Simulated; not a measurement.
# HgO (model cell, started as CsCl type): a soft mode frozen in, part 2 of 3

Which phase does HgO (model cell, started as CsCl type) fall into along its unstable mode, and how much energy does it gain?

DFT PBEsol, scalar-relativistic, plane waves, PAW.

So far, highest frequency on the path or at a solved wavevector (cm⁻¹): step 2 (the dispersion) 371. Also lowest frequency on the path (cm⁻¹): step 2 -241.

The structure was built from a prototype and need not be the compound's stable phase.

## 4. The mode frozen in, largest atomic shift 0.45 Å

The atoms are moved along the unstable eigenvector, the largest shift by 0.45 Å, with the cell fixed.

input.yaml

```yaml
crystal:
  lattice:
    - [-2.9628821257, 0.0, 0.0]
    - [0.0, -2.9628821257, -2.9628821257]
    - [0.0, -2.9628821257, 2.9628821257]
  atoms:
    - { symbol: Hg, position: [1.0, 0.5, 0.5] }
    - { symbol: Hg, position: [1.0, 1.0, 1.0] }
    - { symbol: O, position: [0.6518791437, 0.0, 0.5] }
    - { symbol: O, position: [0.3481208563, 0.5, 0.0] }
kpoints:
  mp_grid: { grid: [12, 10, 10] }
hamiltonian:
  xc: pbesol
scf:
  occupations: { method: methfessel_paxton, width: 0.15 }
output:
  forces: true
  stress: true
  eigenvalues: true
```

Started as:

```bash
dft run input.yaml --threads 4 --pin off --max-ram 7168MiB --backend cpu --events-out ev --progress --plain --runs-dir out
```

Numbers of over 12 decimals in the logs are rounded to 6 here.

The log of the run:

```text
[...]
Crystal: 4 atoms, lattice volume = 52.020 Å³
Basis set: ecut = 420 eV, 1021 PW (Γ), exchange–correlation on 40×60×60 points (8 copies of the dense FFT grid, shifted against one another)
Bands: 32, of which v1, the nominal top of the filled ones, is band 26 counted from 1 (25 counted from 0)
Symmetry: 16 space group operations
[...]
k-points: 147 of 1200
[...]
k-point 0: bands = [... 22 lower, 11.6224, 13.4164, 13.4164, 14.2215, 14.3814, 16.4753, 23.6327, 23.6327, ... 2 higher]
  k-point 1: bands = [... 22 lower, 11.4235, 13.3977, 13.7817, 14.2347, 14.4142, 16.6755, 23.5252, 23.7039, ... 2 higher]
  k-point 2: bands = [... 22 lower, 11.8249, 13.3387, 14.2368, 14.2625, 14.8005, 17.1608, 23.2949, 23.9155, ... 2 higher]
  k-point 146: bands = [... 22 lower, 11.7215, 11.7215, 12.8955, 12.8955, 18.4053, 18.4053, 22.0420, 22.0420, ... 2 higher]
[key lines of the parts left out:]
SCF converged after 6 iterations
Free energy (F): -28452.569108 eV
Fermi energy:    14.679751 eV
P = ⅓ Tr σ = 8.4572 GPa (84.572 kbar)
```

Elapsed: 1.4 s, on 4 threads of Intel Xeon 6975P-C (Granite Rapids), shared host; peak memory 0.52 GiB.

This step gave:

| Property | Result |
| --- | --- |
| pressure | 8.457 GPa |
| energy from the undistorted cell | -65.40 meV/atom |

The energy, extrapolated to zero smearing, is -65.40 meV/atom against the undistorted cell.

The run ends at a pressure of 8.46 GPa, with forces up to 0.044 eV/Å.

## 5. Energy along the mode, all amplitudes (two of the runs are shown above)

An imaginary frequency means negative curvature, so the energy should fall and then rise again as anharmonic terms take over.

This step gave:

```
depth at the lowest point sampled  : 65.40 meV/atom
largest atomic shift at that point : 0.45 Å
```

The energy from the parent by largest atomic shift:

| largest atomic shift (Å) | energy from the parent (meV/atom) |
| --- | --- |
| 0.000 | 0 |
| 0.040 | -1.36 |
| 0.080 | -5.25 |
| 0.140 | -14.9 |
| 0.220 | -31.7 |
| 0.320 | -52.0 |
| 0.450 | -65.4 |
| 0.600 | -52.8 |

Displacement at unit largest shift by atom:

| atom | x (Å) | y (Å) | z (Å) | size |
| --- | --- | --- | --- | --- |
| Hg1 | 0.00 | 0.00 | 0.00 | 0.00 |
| Hg2 | 0.00 | 0.00 | 0.00 | 0.00 |
| O3 | -1.00 | 0.00 | 0.00 | 1.00 |
| O4 | 1.00 | 0.00 | 0.00 | 1.00 |

The lowest of the steps tried is at 0.45 Å, 65.4 meV/atom below the parent; the bottom of the well need not coincide with a step.

## 6. Relaxing from the distorted cell

Starting from the lowest point found, all atoms and the cell are let go, so that strain and other modes of the same symmetry can join in.

input.yaml, as its differences from that of step 4:

```diff
@@ -20 +20,10 @@
   eigenvalues: true
+  write_density: true
+  write_potential: true
+  elf: true
+  volumetric_format: npy
+relax:
+  adjacent_minimum: "off"
+  f_tol: 0.002
+  max_steps: 120
+  cell: { stress_tol: 0.03 }
```

The log of the run:

```text
[...]
Crystal: 4 atoms, lattice volume = 52.020 Å³
Basis set: ecut = 420 eV, 1021 PW (Γ), exchange–correlation on 40×60×60 points (8 copies of the dense FFT grid, shifted against one another)
Bands: 32, of which v1, the nominal top of the filled ones, is band 26 counted from 1 (25 counted from 0)
Symmetry: 16 space group operations
[...]
k-points: 147 of 1200
[...]
SCF iter   1: F=—  HF=-28452.589365 eV  |F-HF|=—  |Δ(HF+E_count)|=         —  Δρ=1.43e-2  dr2=8.25e-2  ethr=1.77e-3  ⟨swp⟩=5.3  Hψ=16784  notcnv=0
[...]
SCF iter   6: F=-28452.569108 eV  HF=-28452.569108 eV  |F-HF|=4.97e-8  |Δ(HF+E_count)|=   1.36e-8  S|Δr|=    0.00e0  Δρ=1.20e-5  dr2=9.26e-8  ethr=1.92e-10  ⟨swp⟩=11.1  Hψ=30944  notcnv=0
SCF 1 converged in 6 iterations: F = -28452.569108 eV  dr2 = 9.26e-8
[...]
relax step   1: F+E_penalty+E_count = -28452.56910793 eV  Δ(F+E_penalty+E_count) = +0.000e0 eV  max|allowed force component| = 4.446e-2 eV/Å  Δτ_max = 0.0000 Å  P = +8.457 GPa  Ω = 52.020 Å³  (6 SCF iters, dr2 threshold 1.00e-7 eV, accepted)
Crystal: 4 atoms, lattice volume = 57.242 Å³
Basis set: ecut = 420 eV, 1107 PW (Γ), exchange–correlation on 40×60×60 points (8 copies of the dense FFT grid, shifted against one another)
[...]
SCF iter   5: F=-28452.668091 eV  HF=-28452.668091 eV  |F-HF|=5.43e-8  |Δ(HF+E_count)|=   9.75e-7  S|Δr|=    0.00e0  Δρ=2.47e-5  dr2=3.67e-7  ethr=7.69e-10  ⟨swp⟩=9.5  Hψ=31008  notcnv=0
SCF 2 converged in 5 iterations: F = -28452.668091 eV  dr2 = 3.67e-7
relax step   2: F+E_penalty+E_count = -28452.66809067 eV  Δ(F+E_penalty+E_count) = -9.898e-2 eV  max|allowed force component| = 3.235e-1 eV/Å  Δτ_max = 0.0761 Å  P = -2.628 GPa  Ω = 57.242 Å³  energy of the carried Pulay correction = -1.670e-2 eV  (5 SCF iters, dr2 threshold 4.00e-7 eV, accepted)
Crystal: 4 atoms, lattice volume = 56.998 Å³
[...]
SCF iter   5: F=-28452.683735 eV  HF=-28452.683735 eV  |F-HF|=1.39e-8  |Δ(HF+E_count)|=   6.62e-8  S|Δr|=    0.00e0  Δρ=1.01e-5  dr2=6.37e-8  ethr=7.69e-10  ⟨swp⟩=7.1  Hψ=25475  notcnv=0
SCF 3 converged in 5 iterations: F = -28452.683735 eV  dr2 = 6.37e-8
relax step   3: F+E_penalty+E_count = -28452.68373492 eV  Δ(F+E_penalty+E_count) = -1.564e-2 eV  max|allowed force component| = 2.516e-1 eV/Å  Δτ_max = 0.0186 Å  P = -1.414 GPa  Ω = 56.998 Å³  energy of the carried Pulay correction = -1.596e-2 eV  (5 SCF iters, dr2 threshold 4.00e-7 eV, accepted)
[... from here on, the SCF cycles and remarks between the steps are left out ...]
relax step   4: F+E_penalty+E_count = -28452.71524297 eV  Δ(F+E_penalty+E_count) = -3.151e-2 eV  max|allowed force component| = 3.393e-2 eV/Å  Δτ_max = 0.1164 Å  P = +0.948 GPa  Ω = 57.595 Å³  energy of the carried Pulay correction = -1.777e-2 eV  (6 SCF iters, dr2 threshold 4.00e-7 eV, accepted)
relax step   5: F+E_penalty+E_count = -28452.71880967 eV  Δ(F+E_penalty+E_count) = -3.567e-3 eV  max|allowed force component| = 3.140e-3 eV/Å  Δτ_max = 0.0651 Å  P = +0.285 GPa  Ω = 58.634 Å³  energy of the carried Pulay correction = -2.089e-2 eV  (5 SCF iters, dr2 threshold 4.00e-7 eV, accepted)
relax step   6: F+E_penalty+E_count = -28452.71848230 eV  Δ(F+E_penalty+E_count) = +3.274e-4 eV  max|allowed force component| = 1.916e-3 eV/Å  Δτ_max = 0.0095 Å  P = +0.086 GPa  Ω = 58.873 Å³  energy of the carried Pulay correction = -2.160e-2 eV  (4 SCF iters, dr2 threshold 4.00e-7 eV, accepted)
relax step   7: F+E_penalty+E_count = -28452.71814819 eV  Δ(F+E_penalty+E_count) = +3.341e-4 eV  max|allowed force component| = 1.747e-3 eV/Å  Δτ_max = 0.0050 Å  P = +0.029 GPa  Ω = 59.038 Å³  energy of the carried Pulay correction = -2.208e-2 eV  (4 SCF iters, dr2 threshold 1.83e-7 eV, accepted)
relax step   8: F+E_penalty+E_count = -28452.71812414 eV  Δ(F+E_penalty+E_count) = +2.405e-5 eV  max|allowed force component| = 6.528e-5 eV/Å  Δτ_max = 0.0006 Å  P = -0.000 GPa  Ω = 59.046 Å³  energy of the carried Pulay correction = -2.211e-2 eV  (4 SCF iters, dr2 threshold 2.40e-9 eV, accepted)
relax step   9: F+E_penalty+E_count = -28452.75981953 eV  Δ(F+E_penalty+E_count) = -4.170e-2 eV  max|allowed force component| = 1.870e-3 eV/Å  Δτ_max = 0.0000 Å  P = +0.947 GPa  Ω = 59.046 Å³  stress off target by 1.33e0 GPa  SCF on the basis re-selected at this cell (its energy is not comparable with the rows above)  (7 SCF iters)
relax step  10: F+E_penalty+E_count = -28452.76151440 eV  Δ(F+E_penalty+E_count) = -1.695e-3 eV  max|allowed force component| = 3.881e-3 eV/Å  Δτ_max = 0.0411 Å  P = +0.245 GPa  Ω = 60.301 Å³  energy of the carried Pulay correction = -4.055e-3 eV  (5 SCF iters, dr2 threshold 4.00e-7 eV, accepted)
relax step  11: F+E_penalty+E_count = -28452.75949330 eV  Δ(F+E_penalty+E_count) = +2.021e-3 eV  max|allowed force component| = 8.448e-4 eV/Å  Δτ_max = 0.0255 Å  P = -0.017 GPa  Ω = 61.088 Å³  energy of the carried Pulay correction = -6.893e-3 eV  (5 SCF iters, dr2 threshold 4.00e-7 eV, accepted)
relax step  12: F+E_penalty+E_count = -28452.75976141 eV  Δ(F+E_penalty+E_count) = -2.681e-4 eV  max|allowed force component| = 3.958e-4 eV/Å  Δτ_max = 0.0005 Å  P = -0.004 GPa  Ω = 61.027 Å³  energy of the carried Pulay correction = -6.648e-3 eV  (4 SCF iters, dr2 threshold 1.81e-8 eV, accepted)
relax step  13: F+E_penalty+E_count = -28452.76707130 eV  Δ(F+E_penalty+E_count) = -7.310e-3 eV  max|allowed force component| = 8.982e-4 eV/Å  Δτ_max = 0.0000 Å  P = +0.056 GPa  Ω = 61.027 Å³  stress off target by 1.49e-1 GPa  SCF on the basis re-selected at this cell (its energy is not comparable with the rows above)  (6 SCF iters)
relax step  14: F+E_penalty+E_count = -28452.76654623 eV  Δ(F+E_penalty+E_count) = +5.251e-4 eV  max|allowed force component| = 2.106e-5 eV/Å  Δτ_max = 0.0056 Å  P = +0.018 GPa  Ω = 61.227 Å³  energy of the carried Pulay correction = -6.202e-4 eV  (5 SCF iters, dr2 threshold 5.56e-8 eV, accepted)
[...]
SCF iter   6: F=-28452.767185 eV  HF=-28452.767185 eV  |F-HF|=0.00e0  |Δ(HF+E_count)|=  1.09e-11  S|Δr|=    0.00e0  Δρ=3.66e-8  dr2=7.98e-13  ethr=1.00e-12  ⟨swp⟩=5.0  Hψ=17742  notcnv=0
SCF 15 converged in 6 iterations: F = -28452.767185 eV  dr2 = 7.98e-13
relax step  15: F+E_penalty+E_count = -28452.76718519 eV  Δ(F+E_penalty+E_count) = -6.390e-4 eV  max|allowed force component| = 5.065e-5 eV/Å  Δτ_max = 0.0000 Å  P = +0.020 GPa  Ω = 61.227 Å³  stress off target by 2.92e-2 GPa  SCF on the basis re-selected at this cell (its energy is not comparable with the rows above)  (6 SCF iters)
[...]
SCF converged after 6 iterations
[...]
Free energy (F): -28452.767185 eV
[...]
Internal energy: -28452.772806 eV  (E = F + TS)
E sigma→0 (E₀):  -28452.768590 eV
Entropy (-TS):   0.005621 eV (1.405 meV/atom)
Fermi energy:    11.631769 eV
[...]
--- Forces (eV/Å), atoms counted from 1 ---
  atom   1  Hg    -0.00000000    -0.00000000    -0.00000000
  atom   2  Hg     0.00000000     0.00000000     0.00000000
  atom   3  O     -0.00005065     0.00000000    -0.00000000
  atom   4  O      0.00005065    -0.00000000     0.00000000
  max |Σ_I F_I| component: 4.45e-18 eV/Å
--- Stress (GPa, compression-positive) ---
        0.029238      -0.000000       0.000000
       -0.000000       0.015712      -0.000000
        0.000000      -0.000000       0.015712
  P = ⅓ Tr σ = 0.0202 GPa (0.202 kbar)
--- Band table (eV; the first three rows and the last of 147) ---
  k-point 0: bands = [... 22 lower, 8.7349, 10.2355, 10.2355, 11.5065, 11.6002, 12.7451, 20.2182, 20.2182, ... 2 higher]
  k-point 1: bands = [... 22 lower, 8.5727, 10.2288, 10.5031, 11.5730, 11.5871, 13.0136, 20.0116, 20.2473, ... 2 higher]
  k-point 2: bands = [... 22 lower, 8.8719, 10.2038, 10.8711, 11.4877, 11.9661, 13.6424, 19.6760, 20.3449, ... 2 higher]
  k-point 146: bands = [... 22 lower, 9.5096, 9.5096, 10.2376, 10.2376, 16.3978, 16.3978, 16.9251, 16.9251, ... 2 higher]
--- Relaxed structure (12 steps of the walk, 12 accepted, 3 SCFs on fresh bases) ---
  F+E_penalty+E_count = -28452.76718519 eV   max|allowed force component| = 5.065e-5 eV/Å   (the final SCF, on the basis selected at the relaxed cell)
  cell:  # Å, volume = 61.2272 Å³
    - [-3.205985, 0, 0]
    - [0, -3.090127, -3.090127]
    - [0, -3.090127, 3.090127]
  atoms:
    - { symbol: Hg, position: [1.0, 0.5, 0.5] }
    - { symbol: Hg, position: [1.0, 1.0, 1.0] }
    - { symbol: O, position: [0.773961, 0.0, 0.5] }
    - { symbol: O, position: [0.226039, 0.5, 0.0] }
```

Run time: 27 s. Hardware: 4 threads; peak memory 0.57 GiB; 1.7 min of CPU time.

The steps of the relaxation:

| step | energy less that of the first step (eV) | largest force component (eV/Å) | pressure (GPa) | volume (Å³) |
| --- | --- | --- | --- | --- |
| 1 | 0.0000 | 0.0445 | 8.46 | 52.02 |
| 2 | -0.0990 | 0.3235 | -2.63 | 57.24 |
| 3 | -0.1146 | 0.2516 | -1.41 | 57.00 |
| 4 | -0.1461 | 0.0339 | 0.95 | 57.59 |
| 5 | -0.1497 | 0.0031 | 0.28 | 58.63 |
| 6 | -0.1494 | 0.0019 | 0.09 | 58.87 |
| 7 | -0.1490 | 0.0017 | 0.03 | 59.04 |
| 8 | -0.1490 | 0.0001 | 0.00 | 59.05 |
| 9* | -0.1907 | 0.0019 | 0.95 | 59.05 |
| 10 | -0.1924 | 0.0039 | 0.25 | 60.30 |
| 11 | -0.1904 | 0.0008 | -0.02 | 61.09 |
| 12 | -0.1907 | 0.0004 | 0.00 | 61.03 |
| 13* | -0.1980 | 0.0009 | 0.06 | 61.03 |
| 14 | -0.1974 | 0.0000 | 0.02 | 61.23 |
| 15* | -0.1981 | 0.0001 | 0.02 | 61.23 |

Relaxation steps marked * repeat the geometry before them on a plane-wave basis chosen anew for their cell, so energy and pressure can jump there.

Forces are held to the 16 operations that the run works with; a distortion that breaks them can't arise in this run.

| cell as run | before | after | change |
| --- | --- | --- | --- |
| a (Å) | 2.963 | 3.206 | +8.2 % |
| b (Å) | 4.190 | 4.370 | +4.3 % |
| c (Å) | 4.190 | 4.370 | +4.3 % |
| volume (Å³/atom) | 13.01 | 15.31 | +17.7 % |

The atoms that moved most (Å, as changes of fractional coordinates times the final cell):

| atom | dx | dy | dz | length |
| --- | --- | --- | --- | --- |
| O3 | -0.391 | 0.000 | 0.000 | 0.391 |
| O4 | 0.391 | 0.000 | 0.000 | 0.391 |

Final coordinates:

```cif
data_structure
_symmetry_space_group_name_H-M 'P 1'
_symmetry_Int_Tables_number 1
_cell_length_a 3.2060
_cell_length_b 4.3701
_cell_length_c 4.3701
_cell_angle_alpha 90.000
_cell_angle_beta 90.000
_cell_angle_gamma 90.000
_cell_volume 61.23
loop_
_atom_site_label
_atom_site_type_symbol
_atom_site_fract_x
_atom_site_fract_y
_atom_site_fract_z
_atom_site_occupancy
Hg1 Hg 0.00000 0.50000 0.50000 1
Hg2 Hg 0.00000 0.00000 0.00000 1
O3 O 0.77396 0.00000 0.50000 1
O4 O 0.22604 0.50000 0.00000 1
```

Numbers from this step:

```
pressure        : 0.02022 GPa
volume per atom : 15.31 Å³
```

Valence density in the ac plane at fractional y = 0.000, with atoms of Hg and O within 0.2 Å of it. It is the smooth field of the valence electrons, not physical close to the nuclei.

Values in e/Å³, 19 rows by 14 columns, each cell a mean:
```
14 12  7  3  1  0  0  0  0  0  1  4  8 13
 9  8  5  2  1  0  0  0  0  0  1  2  5  8
 4  4  2  1  0  0  0  0  0  0  0  1  2  4
 2  1  1  0  0  0  0  0  0  0  0  1  1  1
 1  0  0  0  0  0  0  0  0  0  0  0  0  1
 0  0  0  0  0  0  0  0  0  0  1  1  1  0
 0  0  0  0  0  0  0  0  1  1  2  2  2  1
 1  0  0  0  0  0  0  0  1  3  4  5  4  2
 1  0  0  0  0  0  0  1  2  4  7  7  5  3
 1  0  0  0  0  0  0  1  2  4  7  7  5  3
 1  0  0  0  0  0  0  0  1  3  5  5  4  2
 0  0  0  0  0  0  0  0  1  1  2  2  2  1
 0  0  0  0  0  0  0  0  0  1  1  1  1  1
 0  0  0  0  0  0  0  0  0  0  0  0  0  0
 1  1  1  0  0  0  0  0  0  0  0  0  1  1
 4  3  2  1  0  0  0  0  0  0  0  1  2  3
 9  7  4  2  1  0  0  0  0  0  1  2  5  8
14 11  7  3  1  0  0  0  0  0  1  4  8 12
17 14  9  4  1  0  0  0  0  0  2  5  9 14
```
Columns run along a (3.2 Å), rows up along c (4.4 Å). Atoms in or near the plane, at fractional coordinates: Hg at (0.00, 0.00), O at (0.77, 0.50).

ELF in the ac plane at fractional y = 0.000, with atoms of Hg and O within 0.2 Å of it. It is the smooth field of the valence electrons, not physical close to the nuclei.

Ten even steps from '_' (0.03) to '@' (0.88):
```
####++++++==--..____..--==++++**##
****++++==--::..____..::--==++++**
++++++++==--::..____....::--==++++
========--::..________....::::--==
::----::::..__________..........::
..........________..::----::::....
::....__________..--++**####**++--
++--..________..--**%%@@@@@@@@%%##
##++::________::**%%@@@@%%%%%%@@@@
%%**--..______--##@@@@@@##++**%%@@
@@##--..______--##@@@@@@**::==##@@
%%**--..______--##@@@@@@##++**%%@@
##++::________::**%%@@@@%%%%%%@@@@
++--..________..--**%%@@@@@@@@%%##
::....__________..--++**####**++--
..........________..::----::::....
::----::::..__________..........::
========--::..________....::::--==
++++++++==--::..____....::--==++++
****++++==--::..____..::--==++++**
####++++++==--..____..--==++++**##
%%##**++++==--..____..--==++++**##
```
Columns run along a (3.2 Å), rows up along c (4.4 Å). Atoms in or near the plane, at fractional coordinates: Hg at (0.00, 0.00), O at (0.77, 0.50).

Electrostatic potential energy in the ac plane at fractional y = 0.000, with atoms of Hg and O within 0.2 Å of it. With pseudopotentials it is smooth inside the atoms' cores, unlike the true potential.

Values in eV, 19 rows by 14 columns, each cell a mean:
```
-32 -33 -33 -24  -4   9  13  13  12   7  -8 -26 -33 -33
-34 -33 -28 -15   2  11  13  14  13   9  -1 -18 -30 -33
-27 -24 -16  -3   8  13  14  15  14  12   6  -5 -17 -25
 -9  -6   1   7  12  14  15  16  15  14  11   7   0  -7
  7   8  10  13  14  16  16  17  16  15  13  12   9   8
 13  14  14  15  16  17  17  17  16  15  13  11  12  12
 15  16  16  17  17  18  18  17  15   4  -8 -11  -4   9
 13  16  17  17  18  18  18  17   7 -16 -27 -29 -24  -7
  9  16  17  18  18  18  18  16  -2 -24 -34 -34 -31 -17
  9  16  17  18  18  18  18  15  -2 -24 -34 -34 -31 -18
 13  16  17  17  18  18  18  16   6 -17 -28 -30 -25  -9
 15  16  16  17  17  18  18  17  14   1 -12 -14  -7   7
 13  14  15  16  16  17  17  17  16  14  11   9  11  12
  8   9  11  13  15  16  17  17  16  15  14  12  10   9
 -6  -3   2   8  12  15  16  16  16  14  12   8   2  -4
-25 -22 -13  -1   8  13  15  15  14  12   7  -3 -15 -23
-33 -33 -27 -14   3  11  13  14  13  10   0 -16 -29 -33
-32 -33 -33 -23  -3   9  13  13  12   8  -7 -25 -33 -33
-30 -33 -34 -26  -6   8  12  13  12   6 -10 -28 -34 -32
```
Columns run along a (3.2 Å; values clipped at the 3rd and 97th percentile), rows up along c (4.4 Å). Atoms in or near the plane, at fractional coordinates: Hg at (0.00, 0.00), O at (0.77, 0.50).

The distorted start has space group P4/nmm; the relaxation ends in P4/nmm.

## 7. The new phase in its own primitive cell

The relaxed structure is symmetrised, reduced to its primitive cell and relaxed tightly, as its phonons need.

input.yaml

```yaml
crystal:
  lattice:
    - [4.3700998805, 0.0, 0.0]
    - [0.0, 4.3700998805, 0.0]
    - [0.0, 0.0, 3.205984517]
  atoms:
    - { symbol: Hg, position: [0.5, 0.5, 0.0] }
    - { symbol: Hg, position: [0.0, 0.0, 0.0] }
    - { symbol: O, position: [0.0, 0.5, 0.7739610956] }
    - { symbol: O, position: [0.5, 0.0, 0.2260389044] }
kpoints:
  mp_grid: { grid: [8, 8, 12] }
hamiltonian:
  xc: pbesol
scf:
  occupations: { method: methfessel_paxton, width: 0.15 }
output:
  forces: true
  stress: true
  eigenvalues: true
relax:
  adjacent_minimum: "off"
  f_tol: 0.001
  max_steps: 60
  cell: { stress_tol: 0.01 }
```

The log of the run:

```text
[...]
Crystal: 4 atoms, lattice volume = 61.227 Å³
Basis set: ecut = 420 eV, 1195 PW (Γ), exchange–correlation on 60×60×48 points (8 copies of the dense FFT grid, shifted against one another)
Bands: 32, of which v1, the nominal top of the filled ones, is band 26 counted from 1 (25 counted from 0)
Symmetry: 16 space group operations
[...]
k-points: 105 of 768
[...]
--- Relaxed structure (5 steps of the walk, 5 accepted, 2 SCFs on fresh bases) ---
[...]
cell:  # Å, volume = 61.2208 Å³
    - [4.368796, 0, 0]
    - [0, 4.368796, 0]
    - [0, 0, 3.207565]
  atoms:
    - { symbol: Hg, position: [0.5, 0.5, 0] }
    - { symbol: Hg, position: [0, 0.0, 0] }
    - { symbol: O, position: [0, 0.5, 0.772974] }
    - { symbol: O, position: [0.5, 0, 0.227026] }
[key lines of the parts left out:]
SCF converged after 5 iterations
Free energy (F): -28452.767073 eV
Fermi energy:    11.634481 eV
P = ⅓ Tr σ = 0.0032 GPa (0.032 kbar)
```

Wall time 10 s (4 threads); peak memory 0.53 GiB.

Little changed from the start: no atom moved by 0.005 Å and no cell edge by 0.1 %.

This step gave:

* pressure: 0.003171 GPa

The largest force component left is 0.064 meV/Å and the pressure is 0.003 GPa, within the tolerances set. The cell now holds 15.31 Å³/atom.

(Continued in part 3 of 3.)

[Logs are printed without paths, hosts, clocks, repeated set-up lines and the standing remarks that a program may print on its own settings, such as how far it seeks lower states.]

[Hosts, paths, dates, database ids (printed as entryN), source tags and the programs' standing remarks are cut or masked in the printed files.]
